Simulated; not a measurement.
# Quasiparticle gap of Si2MoN4 (MoSi2N4 type monolayer), part 2 of 2

Wanted: the gap of Si2MoN4 (MoSi2N4 type monolayer) with a many-body correction, and the time that it takes.

PBEsol, then G0W0 on it, plane waves, PAW. Known limits of the many-body steps: finite bands, screening cutoff and k mesh; no spin-orbit coupling in G0W0; screening cutoff under 40 eV in some runs.

So far. Step 3 (Bands along the symmetry lines): Over mesh and path the gap is 1.780 eV, from k = Γ to k = (0.333, 0.333, 0.000). The least direct gap found is 2.145 eV, at k = (0.333, 0.333, 0.000). The program's warnings for this run: xc potential rough in thin density.

### Step 4. The quasiparticle correction

G0W0 replaces the xc potential by a self-energy built once from the orbitals of the start. Levels are corrected in the window of bands that the input names, at points of the mesh.

This step: G0W0 on PBEsol, plane waves, PAW.

File input.yaml:

```yaml
crystal:
  lattice:
    - [2.8779880095, 0.0, 0.0]
    - [-1.4389940048, 2.492410728, 0.0]
    - [0.0, 0.0, 37.1]
  atoms:
    - { symbol: Mo, position: [0.0, 0.0, 0.5] }
    - { symbol: "N", position: [0.3333333333, 0.6666666667, 0.5332616174] }
    - { symbol: "N", position: [0.3333333333, 0.6666666667, 0.4667383826] }
    - { symbol: Si, position: [0.3333333333, 0.6666666667, 0.5800330166] }
    - { symbol: Si, position: [0.3333333333, 0.6666666667, 0.4199669834] }
    - { symbol: "N", position: [0.6666666667, 0.3333333333, 0.593829207] }
    - { symbol: "N", position: [0.6666666667, 0.3333333333, 0.406170793] }
  periodic: [true, true, false]
kpoints:
  mp_grid: { grid: [6, 6, 1] }
hamiltonian:
  xc: pbesol
scf:
  occupations: { method: fixed }
  convergence: { dr2_threshold: 1.0e-10 }
gw:
  n_empty_bands: 182
  ecut_chi: 45.0
  qp_bands: [v2, c2]
  qp_kpoints: band_edges
  screening: { model: contour_deformation }
```

On the command line:

```console
dft run input.yaml --threads 4 --pin off --max-ram 17510MiB --backend cpu --events-out ev --progress --plain --runs-dir out
```

Numbers of over 12 decimals in the logs are rounded to 6 here.

Log:

```text
[...]
Crystal: 7 atoms, lattice volume = 266.123 Å³
Basis set: ecut = 420 eV, 5223 PW (Γ)
Bands: 28, of which v1, the nominal top of the filled ones, is band 21 counted from 1 (20 counted from 0)
Symmetry: 12 space group operations
[...]
k-points: 7 of 36 (time reversal used)
[...]
SCF iter   1: F=—  HF=-7661.909946 eV  |F-HF|=—  |Δ(HF+E_count)|=         —  Δρ=6.85e-3  dr2=1.08e-1  ethr=1.77e-3  ⟨swp⟩=7.4  Hψ=1289  notcnv=0  defer=35
[...]
SCF iter  10: F=-7661.887118 eV  HF=-7661.887118 eV  |F-HF|=5.55e-11  |Δ(HF+E_count)|=  6.57e-10  Δρ=1.75e-7  dr2=8.30e-11  ethr=1.00e-12  ⟨swp⟩=21.9  Hψ=1627  notcnv=0
SCF 1 converged in 10 iterations: F = -7661.887118 eV  dr2 = 8.30e-11
[...]
G₀W₀ screening: q 1/7
[... further progress lines ...]
SCF converged after 10 iterations
Free energy (F): -7661.887118 eV
[...]
Internal energy: -7661.887118 eV  (E = F + TS)
E sigma→0 (E₀):  -7661.887118 eV
Fermi energy:    -5.417804 eV
[...]
--- Band table (eV; the first three rows and the last of 7) ---
  k-point 0: bands = [... 17 lower, -8.0714, -8.0714, -7.8047, -5.4178, -2.5573, -2.5573, -2.2573, -2.2573, ... 3 higher]
  k-point 1: bands = [... 17 lower, -8.5521, -8.4966, -7.6522, -6.0464, -2.7187, -2.6409, -2.2265, -1.5818, ... 3 higher]
  k-point 2: bands = [... 17 lower, -8.6578, -7.9424, -7.6464, -6.7311, -2.5370, -2.5057, -2.2839, -1.2780, ... 3 higher]
  k-point 6: bands = [... 17 lower, -8.5253, -8.0730, -7.7009, -5.7809, -3.6385, -1.2169, -0.3828, -0.2519, ... 3 higher]
  ° read free of the cell's end (the report's vacuum.weakly_bound_levels)
--- G₀W₀: contour deformation, 6 samples at zero and on the imaginary axis and 2 off it, 36 q-points, 182 empty bands' worth ---
  eigenvalues of the whole cell's RPA ε∞ on this k-mesh (on a slab, of 1 + 4πα/V) = 1.2058, 3.1813, 3.1813; static W/v taken at q = 0 is 0.483604
  gw.qp_kpoints: band_edges: 6 of 7 stored k-points solved, in 1 pass; an edge of the gap read off the rows below is read off those points alone
    valence top: of the k-points left out ik 4 came nearest to being solved in a further pass, in band 21 (counted from 1, as in the quasiparticle table): it holds the edge there only if its correction is more favourable than any solved in that band by at least 1.295 eV; those differ by 0.249 eV
    conduction bottom: of the k-points left out ik 4 came nearest to being solved in a further pass, in band 22 (counted from 1, as in the quasiparticle table): it holds the edge there only if its correction is more favourable than any solved in that band by at least 0.795 eV; those differ by 0.297 eV
    ik  band        ε_KS         Σx   Σc(E_QP)       V_xc       Z   E_QP_lin       E_QP  E_QP is
     0    20     -7.8047   -21.1776     3.6780   -17.3046  0.7627    -8.0005    -7.9997  root
     0    21     -5.4178   -20.9661     1.4297   -19.9391  0.7643    -5.0173    -5.0151  root
     0    22     -2.5573   -15.1790    -3.6659   -20.2072  0.7562    -1.1370    -1.1950  root
     0    23     -2.5573   -15.1790    -3.6659   -20.2072  0.7562    -1.1370    -1.1950  root
     1    20     -7.6522   -21.5764     3.6857   -17.8146  0.7606    -7.7283    -7.7282  root
     1    21     -6.0464   -20.8824     1.7292   -19.5087  0.7591    -5.6929    -5.6909  root
     1    22     -2.7187   -14.5938    -3.6476   -19.5206  0.7647    -1.3930    -1.4395  root
     1    23     -2.6409   -15.4213    -3.7400   -20.5290  0.7569    -1.2154    -1.2732  root
     2    20     -7.6464   -21.2630     3.6806   -17.3642  0.7603    -7.8655    -7.8646  root
     2    21     -6.7311   -20.2888     1.9157   -18.6167  0.7570    -6.4887    -6.4876  root
     2    22     -2.5370   -16.2544    -4.1821   -21.8519  0.7534    -1.0539    -1.1215  root
     2    23     -2.5057   -14.1940    -3.9504   -19.4453  0.7632    -1.1518    -1.2048  root
     3    20     -7.3913   -21.4313     3.7445   -17.4237  0.7618    -7.6558    -7.6544  root
     3    21     -6.4904   -20.1134     1.8481   -18.4842  0.7645    -6.2724    -6.2716  root
     3    22     -3.0809    -8.5961    -4.0569   -13.7715  0.7987    -1.9334    -1.9624  root
     3    23     -2.5694    -9.1395    -4.1360   -14.4837  0.7910    -1.3210    -1.3612  root
     5    20     -7.6152   -21.4951     3.7587   -17.4901  0.7595    -7.8629    -7.8617  root
     5    21     -6.4165   -20.8922     1.8207   -19.4198  0.7596    -6.0701    -6.0681  root
     5    22     -2.7901   -16.8255    -3.7066   -21.8980  0.7536    -1.3654    -1.4241  root
     5    23     -1.6624   -10.6808    -4.4730   -16.4284  0.7764    -0.3387    -0.3878  root
     6    20     -7.7009   -21.0126     3.4516   -17.2408  0.7606    -8.0234    -8.0211  root
     6    21     -5.7809   -20.9196     1.3614   -20.0262  0.7647    -5.3156    -5.3128  root
     6    22     -3.6385   -17.1415    -3.1051   -21.5736  0.7601    -2.2654    -2.3116  root
     6    23     -1.2169   -15.9563    -4.9089   -22.2234  0.7346     0.2253     0.1413  root
```

It took 57 s on 4 threads of Arm Neoverse V1, shared host; peak memory 1.5 GiB.

Numbers from this step:

```yaml
bands_summed: 203
plane_waves_in_the_screening_matrix: 203
q_points_in_the_mesh: 36
g0w0_gap_over_the_corrected_points: 2.704 eV
k_of_the_valence_top: 0, 0, 0
k_of_the_conduction_bottom: 0.3333, 0.3333, 0
starting_gap_on_the_mesh: 1.779 eV
z_at_the_valence_top: 0.7643
z_at_the_conduction_bottom: 0.7601
least_direct_g0w0_gap_over_the_corrected_points: 3.001 eV
```

Over 6 of 7 irreducible mesh points the G0W0 gap is 2.704 eV, from k = Γ to k = (0.333, 0.333, 0.000). The PBEsol gap of this run on the mesh is 1.779 eV. The two states that bound the G0W0 gap lie that far apart at the start, so the correction of the gap is 2.704 − 1.779 = +0.925 eV. The start of this run differs from the step before in mesh (9×9×1 and 6×6×1).

Labels follow the order of the start: v1 is the top filled band, c1 the lowest empty one; levels that stay degenerate share a row, the window can cut a multiplet, doubted levels are not marked in this list, bands outside the window were not corrected, and the list may be a part of the corrected levels. Levels before and after the correction, in eV, zero at the valence-band top of each column:

|  | conduction bottom | valence top |
| --- | --- | --- |
| Kohn-Sham | 1.78 | 0.00 |
| G0W0 | 2.70 | 0.00 |

|  | level | occupation | energy (eV) |
| --- | --- | --- | --- |
| Kohn-Sham | Γ v2 | 2 | -2.387 |
| Kohn-Sham | Γ v1 | 2 | 0.000 |
| Kohn-Sham | Γ c1-c2 | 0 | 2.861 |
| Kohn-Sham | (0.333 0.333 0) v2 | 2 | -2.283 |
| Kohn-Sham | (0.333 0.333 0) v1 | 2 | -0.363 |
| Kohn-Sham | (0.333 0.333 0) c1 | 0 | 1.779 |
| Kohn-Sham | (0.333 0.333 0) c2 | 0 | 4.201 |
| G0W0 | Γ v2 | 2 | -2.985 |
| G0W0 | Γ v1 | 2 | 0.000 |
| G0W0 | Γ c1-c2 | 0 | 3.820 |
| G0W0 | (0.333 0.333 0) v2 | 2 | -3.006 |
| G0W0 | (0.333 0.333 0) v1 | 2 | -0.298 |
| G0W0 | (0.333 0.333 0) c1 | 0 | 2.704 |
| G0W0 | (0.333 0.333 0) c2 | 0 | 5.156 |

The parts of the quasiparticle energy for the two states that bound the G0W0 gap, in eV on the run's own scale (QP = start + Σx + Σc − Vxc, with Σc at the quasiparticle energy):

| edge | k | band | start | Σx | Σc | Vxc | Z | QP |
| --- | --- | --- | --- | --- | --- | --- | --- | --- |
| valence top | Γ | 21 | −5.418 | −20.966 | 1.430 | −19.939 | 0.764 | −5.015 |
| conduction bottom | (0.333, 0.333, 0.000) | 22 | −3.639 | −17.142 | −3.105 | −21.574 | 0.760 | −2.312 |

### Step 5. Spin-orbit coupling

This run has two-component orbitals with spin-orbit coupling.

This step: DFT, PBEsol with spin-orbit coupling, plane waves, PAW.

input.yaml, the sections that differ from step 4:

```yaml
kpoints:
  mp_grid: { grid: [9, 9, 1] }
  band_path:
    path: [[0.0, 0.0, 0.0], [0.5, 0.0, 0.0], [0.3333333333, 0.3333333333, 0.0]]
    npoints: 1
scf:
  occupations: { method: fixed }
  n_extra_bands: 12
magnetization:
  noncollinear: true
  spin_orbit: true
output:
  eigenvalues: true
  forces: true
  stress: true
  write_density: true
  write_potential: true
  elf: true
  volumetric_format: npy
# crystal, hamiltonian: as in step 4
# gw: removed
```

Log:

```text
[...]
non-collinear run that drives no moment, with spin-orbit: no starting moment large enough to seed its density (crystal.atoms[].spin), no starting occupations that ask for one, no magnetisation constraint and no magnetic field, so the semilocal B_xc is pinned to zero
Crystal: 7 atoms, lattice volume = 266.123 Å³
Basis set: ecut = 420 eV, 5223 PW (Γ), exchange–correlation on 40×40×500 points (8 copies of the dense FFT grid, shifted against one another)
Bands: 54, of which v1, the nominal top of the filled ones, is band 42 counted from 1 (41 counted from 0)
Symmetry: 12 space group operations + 12 with time reversal
[...]
k-points: 12 of 81 (time reversal used)
Projection manifold: j_resolved (fully-relativistic pseudo-atomic orbitals)
[...]
SCF iter   1: F=—  HF=-7672.226489 eV  |F-HF|=—  |Δ(HF+E_count)|=         —  Δρ=1.04e-1  dr2=3.38e1  dr2_m=0.00e0 (ungated)  ethr=3.10e-3  |M|=0.00e0 ∫|m|=0.00e0 μB  |m|>n=0.0e0 m-floor=0.0e0 τ_xc=0.0e0  β_m=0.30  ⟨swp⟩=8.2  Hψ=4628  notcnv=0  defer=90
[...]
spin=Noncollinear: Resta preconditioning applied to the charge; magnetization (m_x, m_y, m_z) channels mix plain (no charge-response kernel on spin).
SCF iter   2: F=—  HF=-7663.850282 eV  |F-HF|=—  |Δ(HF+E_count)|=    8.38e0  Δρ=3.32e-2  dr2=2.87e0  dr2_m=0.00e0 (ungated)  ethr=3.10e-3  |M|=0.00e0 ∫|m|=0.00e0 μB  |m|>n=0.0e0 m-floor=0.0e0 τ_xc=0.0e0  β_m=0.33  ⟨swp⟩=6.1  Hψ=2279  notcnv=0  defer=94
[...]
site 1: m = (+0.0000, +0.0000, +0.0000) μB, |m| = 0.0000 μB  (R = 0.72 Å)
  site 2: m = (+0.0000, +0.0000, +0.0000) μB, |m| = 0.0000 μB  (R = 0.72 Å)
  site 3: m = (+0.0000, +0.0000, +0.0000) μB, |m| = 0.0000 μB  (R = 0.72 Å)
  site 4: m = (+0.0000, +0.0000, +0.0000) μB, |m| = 0.0000 μB  (R = 0.72 Å)
  site 5: m = (+0.0000, +0.0000, +0.0000) μB, |m| = 0.0000 μB  (R = 0.72 Å)
  site 6: m = (+0.0000, +0.0000, +0.0000) μB, |m| = 0.0000 μB  (R = 0.72 Å)
Free energy (F): -7663.040285 eV
[...]
Internal energy: -7663.040285 eV  (E = F + TS)
E sigma→0 (E₀):  -7663.040285 eV
Fermi energy:    -5.415191 eV
[...]
--- Forces (eV/Å), atoms counted from 1 ---
  atom   1  Mo    -0.00000000     0.00000000     0.00000000
  atom   2  N     -0.00000000     0.00000000     0.02020019
  atom   3  N     -0.00000000     0.00000000    -0.02020019
  atom   4  Si    -0.00000000     0.00000000     0.08668104
  atom   5  Si    -0.00000000     0.00000000    -0.08668104
  atom   6  N      0.00000000     0.00000000     0.03736261
  atom   7  N     -0.00000000     0.00000000    -0.03736261
  max |Σ_I F_I| component: 6.57e-16 eV/Å
--- 2D stress c σ (N/m, compression-positive) ---
        3.285832       0.000000       0.000000
        0.000000       3.285832       0.000000
        0.000000       0.000000       0.000000
  P = ½ c Tr σ = 3.2858 N/m
--- Band table (eV; the first three rows and the last of 12) ---
  k-point 0: bands = [... 38 lower, -7.8041, -7.8041, -5.4152, -5.4152, -2.6053, -2.6053, -2.5152, -2.5152, ... 8 higher]
  k-point 1: bands = [... 38 lower, -7.5972, -7.5972, -5.6829, -5.6829, -2.7482, -2.7482, -2.5917, -2.5917, ... 8 higher]
  k-point 2: bands = [... 38 lower, -7.7299, -7.7299, -6.4324, -6.4324, -2.6979, -2.6979, -2.6123, -2.6123, ... 8 higher]
  k-point 11: bands = [... 38 lower, -7.7153, -7.6848, -5.8438, -5.7159, -3.6381, -3.6354, -1.3096, -1.1262, ... 8 higher]
[key lines of the parts left out:]
SCF converged after 11 iterations
Magnetization: |M| = 0.0000 μB,  M = (+0.0000, +0.0000, +0.0000) μB
```

Run time: 37 s. Hardware: 4 threads; peak memory 1.6 GiB; 2.3 min of CPU time.

This step gave:

| Property | Result |
| --- | --- |
| gap | 1.777 eV |
| valence top at | Γ |
| conduction bottom at | K |
| least direct gap | 2.078 eV |
| cell height | 37.1 Å |
| thickness between outer atoms | 6.962 Å |
| ionisation potential (top face) | 5.415 eV |
| electron affinity (top face) | 3.638 eV |

Over mesh and listed points the gap is 1.777 eV, from k = Γ to k = (0.333, 0.333, 0.000). The least direct gap found is 2.078 eV, at k = (0.333, 0.333, 0.000). PBEsol+SOC against PBEsol: 1.777 − 1.780 = −0.003 eV, with the same mesh, set of files (read in its fully relativistic form for the spin-orbit run) and cutoff, and both edges at the same k points. The spin-orbit run sees mesh and listed points alone, so its gap is an upper bound: the coupling can move an edge off these points, the more so as this crystal has no centre of inversion, and the change over the zone, its sign included where it is small, is not known. The program's warnings for this run: xc potential rough in thin density.

### Step 6. The runs together

Each gap is the least one over the points named; times are wall times on shared hosts, not benchmarks. A G0W0 time includes the run's own self-consistent start. Runs with listed points see these and the mesh alone, so an edge that moves elsewhere is missed. Rows marked * are further runs, not shown as steps, whose inputs differ from the G0W0 step on the same start in the columns given; solver thresholds can differ too. Rows marked ? have an edge level that the program doubts.

| level | mesh | files, cutoff | bands summed, screening | points | gap (eV) | valence top | conduction bottom | least direct gap (eV) | time |
| --- | --- | --- | --- | --- | --- | --- | --- | --- | --- |
| PBEsol | 9×9×1 | soft_2 PAW, 420 eV | - | mesh and path | 1.780 | Γ | (0.333, 0.333, 0.000) | 2.145 | 7.8 s |
| PBEsol+SOC | 9×9×1 | soft_2 PAW, 420 eV | - | mesh and listed points | 1.777 | Γ | (0.333, 0.333, 0.000) | 2.078 | 37 s |
| G0W0@PBEsol*? | 6×6×1 | soft_2 PAW, 420 eV | 96, 25 eV | 6 of 7 irreducible mesh points | 2.720 | Γ | (0.333, 0.333, 0.000) | 2.988 | 22 s |
| G0W0@PBEsol | 6×6×1 | soft_2 PAW, 420 eV | 203, 45 eV | 6 of 7 irreducible mesh points | 2.704 | Γ | (0.333, 0.333, 0.000) | 3.001 | 57 s |

### Step 7. What came out

```
PBEsol gap over mesh and path                       : 1.780 eV, from k = Γ to k = (0.333, 0.333, 0.000)
G0W0@PBEsol gap over 6 of 7 irreducible mesh points : 2.704 eV, from k = Γ to k = (0.333, 0.333, 0.000)
PBEsol+SOC gap over mesh and listed points          : 1.777 eV
GW settings                                         : 6×6×1 mesh, 182 empty bands, screening to 45 eV
known limits                                        : finite bands, screening cutoff and k mesh; no spin-orbit coupling in G0W0; screening cutoff under 40 eV in some runs
```

**Reading.** Over 6 of 7 irreducible mesh points the G0W0 gap is 2.704 eV, from k = Γ to k = (0.333, 0.333, 0.000). The PBEsol gap of this run on the mesh is 1.779 eV. The two states that bound the G0W0 gap lie that far apart at the start, so the correction of the gap is 2.704 − 1.779 = +0.925 eV. The valence state moves by −5.015 − (−5.418) = +0.403 eV and the conduction state by −2.312 − (−3.639) = +1.327 eV, on the run's own scale; how far single levels stand from their limit in bands is not shown. Both edges that PBEsol shows over mesh and path lie at k points where levels were corrected. Levels at other points were not corrected, so a lower G0W0 gap elsewhere in the zone is not ruled out. From 96 bands and 25 eV to 203 bands and 45 eV the gap moves by 2.704 − 2.720 = −0.016 eV; bands and screening cutoff rise together, so their parts are not told apart. Two runs can't test a law of convergence, so the limit is not known. PBEsol+SOC against PBEsol: 1.777 − 1.780 = −0.003 eV, with the same mesh, set of files (read in its fully relativistic form for the spin-orbit run) and cutoff, and both edges at the same k points. The spin-orbit run sees mesh and listed points alone, so its gap is an upper bound: the coupling can move an edge off these points, the more so as this crystal has no centre of inversion, and the change over the zone, its sign included where it is small, is not known. What spin-orbit coupling does to the G0W0 levels was not computed, so no sum with the G0W0 gap is formed. The G0W0 runs are scalar-relativistic. No pair of G0W0 runs that differ in the mesh alone is shown (6×6×1 is a supercell whose nearest images lie 17 Å apart), so the error from the mesh is not known here. G0W0 is shown with one set of atomic data (soft_2 PAW), so the error from the files is not known here. A screening cutoff under 40 eV is crude: G0W0@PBEsol with 96 bands at 25 eV.

[Paths, hosts, dates, memory and timing lines, banners, echoed tables and standing remarks are left out of the program output.]

[Logs are printed without paths, hosts, clocks, repeated set-up lines and the standing remarks that a program may print on its own settings, such as how far it seeks lower states.]

[Runs of the session that timed out or met a known fault of the program may be left out.]

[Cells called generated may have been cut or substituted from an entry of the Crystallography Open Database or the Materials Project.]

[Hosts, paths, dates, database ids (printed as entryN), source tags and the programs' standing remarks are cut or masked in the printed files.]
